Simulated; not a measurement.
# BaS (model cell, started as NiAs type): from the cell to its phonons, part 2 of 3

Aim: the vibrations of BaS (model cell, started as NiAs type), their spectra, and whether the structure is stable.

DFT PBEsol, scalar-relativistic, plane waves, PAW; PAW set soft_1.

So far. Step 3 (Bringing the structure to rest): Little changed from the start: no atom moved by 0.005 Å and no cell edge by 0.1 %. The relaxed cell has a = 4.376, c = 7.684 Å (conventional setting).

The structure was built from a prototype and need not be the compound's stable phase.

## Step 4: Relaxing to small forces for the phonons

Phonons need a cell at rest on their own settings, so the relaxation is repeated with tight tolerances on forces and stress on the k mesh and occupations of the first response run.

File input.yaml:

```yaml
crystal:
  lattice:
    - [4.3758741501, 0.0, 0.0]
    - [-2.187937075, 3.7896181777, 0.0]
    - [0.0, 0.0, 7.6838782313]
  atoms:
    - { symbol: Ba, position: [0.0, 0.0, 0.0] }
    - { symbol: Ba, position: [0.0, 0.0, 0.5] }
    - { symbol: S, position: [0.3333333333, 0.6666666667, 0.25] }
    - { symbol: S, position: [0.6666666667, 0.3333333333, 0.75] }
kpoints:
  mp_grid: { grid: [6, 6, 4] }
hamiltonian:
  xc: pbesol
  pseudopotentials: { kind: paw, paw: { folder: soft_1 }, xc_functional: pbe }
scf:
  occupations: { method: fixed }
output:
  forces: true
  stress: true
  eigenvalues: true
relax:
  adjacent_minimum: "off"
  f_tol: 0.001
  max_steps: 60
  cell: { stress_tol: 0.01 }
```

Launch:

```
$ dft run input.yaml --threads 4 --pin off --max-ram 10240MiB --backend cpu --events-out ev --progress --plain --runs-dir out
```

Numbers of over 12 decimals in the logs are rounded to 6 here.

Output:

```text
[...]
Crystal: 4 atoms, lattice volume = 127.421 Å³
Basis set: ecut = 420 eV, 2527 PW (Γ), exchange–correlation on 60×60×108 points (8 copies of the dense FFT grid, shifted against one another)
Bands: 20, of which v1, the nominal top of the filled ones, is band 16 counted from 1 (15 counted from 0)
Symmetry: 24 space group operations
[...]
k-points: 21 of 144
[...]
--- Relaxed structure (1 steps of the walk, 1 accepted, 1 SCFs on fresh bases) ---
[...]
cell:  # Å, volume = 127.4209 Å³
    - [4.375874, -2.8867535150839256e-11, 0.0]
    - [-2.187937, 3.789618, 0.0]
    - [0.0, 0.0, 7.6838782313]
  atoms:
    - { symbol: Ba, position: [0.0, 0.0, 0.0] }
    - { symbol: Ba, position: [0.0, 0.0, 0.5] }
    - { symbol: S, position: [0.333333, 0.666667, 0.25] }
    - { symbol: S, position: [0.666667, 0.333333, 0.75] }
[key lines of the parts left out:]
SCF converged after 6 iterations
Free energy (F): -13503.485230 eV
Fermi energy:    6.003388 eV
P = ⅓ Tr σ = 0.0007 GPa (0.007 kbar)
```

Elapsed: 2.3 s, on 4 threads of Arm Neoverse V2, shared host; peak memory 0.41 GiB.

Little changed from the start: no atom moved by 0.005 Å and no cell edge by 0.1 %.

This step gave:

* pressure: 6.94e-4 GPa

The forces vanish by symmetry and the pressure is 0.001 GPa, within the tolerances set. The cell now holds 31.86 Å³/atom.

## Step 5: Linear response at the zone centre

The zone centre comes first: it holds the modes that light can see, as far as symmetry allows. The response to a homogeneous field gives the Born charges and the dielectric tensor, and its change with displacement the Raman tensors.

input.yaml, as its differences from that of step 4:

```diff
@@ -18,9 +18,7 @@
 output:
-  forces: true
-  stress: true
   eigenvalues: true
-relax:
-  adjacent_minimum: "off"
-  f_tol: 0.001
-  max_steps: 60
-  cell: { stress_tol: 0.01 }
+phonons:
+  method: dfpt
+  dielectric: true
+  rigid_motions: translations
+  raman: true
```

Output:

```text
[...]
Crystal: 4 atoms, lattice volume = 127.421 Å³
Basis set: ecut = 420 eV, 2527 PW (Γ), exchange–correlation on 60×60×108 points (8 copies of the dense FFT grid, shifted against one another)
Bands: 20, of which v1, the nominal top of the filled ones, is band 16 counted from 1 (15 counted from 0)
Symmetry: 24 space group operations
k-points: 47 of 144 (irreducible under 2 space group operations, time reversal used)
[...]
SCF iter   1: F=—  HF=-13503.813276 eV  |F-HF|=—  |Δ(HF+E_count)|=         —  Δρ=2.33e-2  dr2=1.19e0  ethr=3.10e-3  ⟨swp⟩=5.0  Hψ=4323  notcnv=0  defer=73
[...]
SCF iter   9: F=-13503.485230 eV  HF=-13503.485230 eV  |F-HF|=2.00e-11  |Δ(HF+E_count)|=  5.55e-10  Δρ=1.09e-7  dr2=2.16e-11  ethr=1.00e-12  ⟨swp⟩=11.1  Hψ=7137  notcnv=0
SCF 1 converged in 9 iterations: F = -13503.485230 eV  dr2 = 2.16e-11
[...]
DFPT response loops at Γ: preconditioner auto → Resta (q_TF=auto, 2.167 Å⁻¹)  ε∞=5.2 (no band partly filled); β = 1.00, the filter's whole step (`scf.mixing.beta` (0.50) is not read by the response loops at its default; to damp them type it under 1.00, their step now; it binds the ground state too); Broyden in place of MSR1
── the response to a field inside a basis, on 10×10×6 k-points: an SCF that follows is theirs, and a resumed run solves both again ──
Bands: 17, of which v1, the nominal top of the filled ones, is band 16 counted from 1 (15 counted from 0)
k-points: 90 of 600 (irreducible under 8 space group operations)
[...]
Eigensolver: Dense (90 Hₖ)
SCF iter   1: F=—  HF=-13503.479378 eV  |F-HF|=—  |Δ(HF+E_count)|=         —  Δρ=5.96e-5  dr2=1.02e-6  ethr=1.00e-1
[...]
SCF iter   5: F=-13503.479381 eV  HF=-13503.479381 eV  |F-HF|=3.64e-12  |Δ(HF+E_count)|=   1.25e-9  Δρ=7.80e-8  dr2=9.78e-12  ethr=2.78e-12
SCF 1 converged in 5 iterations: F = -13503.479381 eV  dr2 = 9.78e-12
[...]
SCF converged after 9 iterations
Free energy (F): -13503.485230 eV
[...]
Internal energy: -13503.485230 eV  (E = F + TS)
E sigma→0 (E₀):  -13503.485230 eV
Fermi energy:    6.003389 eV
[...]
--- Band table (eV; the first three rows and the last of 47) ---
  k-point 0: bands = [... 12 lower, 5.0407, 5.8522, 6.0034, 6.0034, 8.2769, 9.6652, 10.1046, 10.1046]
  k-point 1: bands = [... 12 lower, 5.1568, 5.4621, 5.8272, 5.8272, 8.7463, 10.1582, 10.3004, 10.3004]
  k-point 2: bands = [... 12 lower, 5.4640, 5.4640, 5.4640, 5.4640, 9.8820, 9.8820, 10.7546, 10.7546]
  k-point 46: bands = [... 12 lower, 4.9802, 5.1575, 5.4827, 5.7451, 9.1541, 10.1251, 10.5568, 11.5458]
--- Phonons (Γ-DFPT): 4 representative perturbations + reference, on 47 of 144 k-points (Σ response iterations 12) ---
  k mesh reduced under 2 symmetry operations, with k and −k counted as one. Each operation leaves every solved perturbation unchanged. A smaller set is not considered because the run solves the response to a homogeneous field
  ASR residual: 3.447e-5 → 0.000e0 eV/Å²; symmetrization residual: 2.735e-6 eV/Å²
  ASR residual per site (eV/Å²): 3.45e-5 3.45e-5 3.07e-5 3.07e-5
  Γ frequencies (cm⁻¹): 0.00 0.00 0.00 48.82 48.82 137.26 137.48 137.48 147.43 158.67 158.67 230.99
  ε∞ (high-frequency dielectric tensor):
        4.961463    -0.000000     0.000000
       -0.000000     4.961463     0.000000
        0.000000     0.000000     5.122731
  ε⁰ (static dielectric tensor: ions relaxed, cell fixed):
       15.630345    -0.000000     0.000000
       -0.000000    15.630345    -0.000000
        0.000000    -0.000000    15.654744
  ε⁰ − ε∞ (ionic part):
       10.668883    -0.000000     0.000000
       -0.000000    10.668883    -0.000000
        0.000000    -0.000000    10.532013
  softest optical mode at Γ: 48.82 cm⁻¹; the repairs (sum rule, projections) moved no ω² at Γ by more than (0.73 cm⁻¹)²
  Born effective charges Z* (e; rows j = field, columns β = displacement):
    site 0:
         2.60497   -0.00000    0.00000
        -0.00000    2.60497    0.00000
         0.00000    0.00000    2.77564
    site 1:
         2.60497   -0.00000   -0.00000
        -0.00000    2.60497   -0.00000
        -0.00000   -0.00000    2.77564
    site 2:
        -2.60497    0.00000   -0.00000
         0.00000   -2.60497    0.00000
         0.00000    0.00000   -2.77564
    site 3:
        -2.60497    0.00000   -0.00000
         0.00000   -2.60497    0.00000
         0.00000    0.00000   -2.77564
  Z* charge neutrality: 2.907e-3 e pre-enforcement
  solved inside a basis spanned on kpoints, on 10×10×6 k-points: ε∞ is read to err by 1.6e-2, Z* by 1.2e-2 e (field_mesh: kpoints solves on kpoints); Z* is corrected for what the basis lacks
  Raman tensors (in the event stream and the table raman_tensors.tsv): an entry may err by 3.6e-3 Å², one of the second-order susceptibility by 2.2e-20 pm/V (basis, points and sum rule); their sum over the sites missed zero by 8.882e-16 Å² ahead of its enforcement
  optical modes at Γ without the LO–TO term, one row a degenerate level:
      ω (cm⁻¹)  modes    IR ((D/Å)²/amu)  static Raman (Å⁴/amu)  depolarisation
         48.82      2             0.0000                 0.0000               —
        137.26      1             0.0000                 0.0000               —
        137.48      2            24.0929                 0.0000               —
        147.43      1            13.6767                 0.0000               —
        158.67      2             0.0000                55.5389           0.750
        230.99      1             0.0000                 0.0000               —
  optical modes at Γ + LO–TO along q̂ = [1.0000, 0.0000, 0.0000]:
      ω (cm⁻¹)  modes    IR ((D/Å)²/amu)  static Raman (Å⁴/amu)  depolarisation
         48.82      2             0.0000                 0.0000               —
        137.26      1             0.0000                 0.0000               —
        137.48      1            12.0465                 0.0000               —
        147.43      1            13.6767                 0.0000               —
        158.67      2             0.0000                55.5389           0.750
        230.99      1             0.0000                 0.0000               —
        244.01      1            12.0465                 0.0000               —
  optical modes at Γ + LO–TO along q̂ = [0.0000, 1.0000, 0.0000]:
      ω (cm⁻¹)  modes    IR ((D/Å)²/amu)  static Raman (Å⁴/amu)  depolarisation
         48.82      2             0.0000                 0.0000               —
        137.26      1             0.0000                 0.0000               —
        137.48      1            12.0465                 0.0000               —
        147.43      1            13.6767                 0.0000               —
        158.67      2             0.0000                55.5389           0.750
        230.99      1             0.0000                 0.0000               —
        244.01      1            12.0465                 0.0000               —
  optical modes at Γ + LO–TO along q̂ = [0.0000, 0.0000, 1.0000]:
      ω (cm⁻¹)  modes    IR ((D/Å)²/amu)  static Raman (Å⁴/amu)  depolarisation
         48.82      2             0.0000                 0.0000               —
        137.26      1             0.0000                 0.0000               —
        137.48      2            24.0929                 0.0000               —
        158.67      2             0.0000                55.5389           0.750
        230.99      1             0.0000                 0.0000               —
        257.73      1            13.6767                 0.0000               —
```

Wall time 4.8 min (4 threads); peak memory 1.9 GiB.

Numbers from this step:

- sum-rule residual before enforcement: 3.45e-5 eV/Å²
- miss of the charge sum rule: 0.002907 e
- estimated error of the dielectric tensor: 0.01635
- estimated error of the Born charges: 0.01240 e
- point group: 6/mmm
- highest optical mode at the zone centre (no LO-TO term): 231.0 cm⁻¹
- lowest optical zone-centre mode: 48.82 cm⁻¹
- mean high-frequency dielectric constant: 5.015
- largest Born charge (third of the trace): 2.662 e
- mean static dielectric constant: 15.64
- top of the zone-centre spectrum with the field: 257.7 cm⁻¹

Without the LO-TO term. Patterns of degenerate modes are one choice out of their space. Modes at Γ, with each element's share of the kinetic energy:

| mode | frequency (cm⁻¹) | symmetry | Ba % | S % |
| --- | --- | --- | --- | --- |
| 1 | 0.0 | acoustic | 81 | 19 |
| 2 | 0.0 | acoustic | 81 | 19 |
| 3 | 0.0 | acoustic | 81 | 19 |
| 4 | 48.8 | E2u | 100 | 0 |
| 5 | 48.8 | E2u | 100 | 0 |
| 6 | 137.3 | B2u | 100 | 0 |
| 7 | 137.5 | E1u | 19 | 81 |
| 8 | 137.5 | E1u | 19 | 81 |
| 9 | 147.4 | A2u | 19 | 81 |
| 10 | 158.7 | E2g | 0 | 100 |
| 11 | 158.7 | E2g | 0 | 100 |
| 12 | 231.0 | B1g | 0 | 100 |

Displacements in mode 4 (48.8 cm⁻¹), the largest set to 1:
```
Ba1  0.00 -1.00  0.00
Ba2  0.00  1.00  0.00
S3   0.00  0.00  0.00
S4   0.00  0.00  0.00
```

Displacements in mode 11 (158.7 cm⁻¹), the largest set to 1:
```
Ba1  0.00  0.00  0.00
Ba2  0.00  0.00  0.00
S3  -1.00 -0.74  0.00
S4   1.00  0.74  0.00
```

Optical modes at the zone centre, without and with the macroscopic field of the longitudinal modes; each column is sorted by frequency, so a row need not hold one and the same mode. Modes with and without the field, by row:

| rank among optical modes | no field (cm⁻¹) | q along (1, 0, 0) (cm⁻¹) | q along (0, 0, 1) (cm⁻¹) |
| --- | --- | --- | --- |
| 1 | 48.8 | 48.8 | 48.8 |
| 2 | 48.8 | 48.8 | 48.8 |
| 3 | 137.3 | 137.3 | 137.3 |
| 4 | 137.5 | 137.5 | 137.5 |
| 5 | 137.5 | 147.4 | 137.5 |
| 6 | 147.4 | 158.7 | 158.7 |
| 7 | 158.7 | 158.7 | 158.7 |
| 8 | 158.7 | 231 | 231 |
| 9 | 231 | 244 | 257.7 |

Born charge (rows field, columns displacement) (e), principal values of the symmetric part by kind of site:

| atom | atoms with these values | low | middle | high | mean |
| --- | --- | --- | --- | --- | --- |
| Ba1 | 2 | 2.60 | 2.60 | 2.78 | 2.66 |
| S3 | 2 | -2.78 | -2.60 | -2.60 | -2.66 |

In full for S3:

```
-2.60  0.00  0.00
 0.00 -2.60  0.00
 0.00  0.00 -2.78
```

High-frequency dielectric tensor:

```
4.96 0.00 0.00
0.00 4.96 0.00
0.00 0.00 5.12
```

Static dielectric tensor (ions relaxed, fixed cell):

```
15.63  0.00  0.00
 0.00 15.63  0.00
 0.00  0.00 15.65
```

Transverse modes. Lines of the infrared spectrum (strongest = 100):

| position (cm⁻¹) | relative intensity |
| --- | --- |
| 49 | 0.0 |
| 137 | 0.0 |
| 138 | 100 |
| 147 | 57 |
| 159 | 0.0 |
| 231 | 0.0 |

Activity x (w_L - w)^4 (n + 1)/w, 532 nm, 300 K; the tensors are static ones, while 532 nm light lies above the computed direct gap, where resonance would change the heights; modes without the macroscopic field alone. Raman lines, with heights relative to the strongest:

| position (cm⁻¹) | relative intensity |
| --- | --- |
| 49 | 0.0 |
| 137 | 0.0 |
| 138 | 0.0 |
| 147 | 0.0 |
| 159 | 100 |
| 231 | 0.0 |

Before it was imposed, the acoustic sum rule was missed by 3.4e-5 eV/Å² and the charge sum rule by 0.0029 e. Small misses are needed for a sound result but don't prove that mesh and cutoff are converged. The lowest optical mode is real, 48.8 cm⁻¹.

[end of part 2 of 3]

[Logs are printed without paths, hosts, clocks, repeated set-up lines and the standing remarks that a program may print on its own settings, such as how far it seeks lower states.]

[Hosts, paths, dates, database ids (printed as entryN), source tags and the programs' standing remarks are cut or masked in the printed files.]
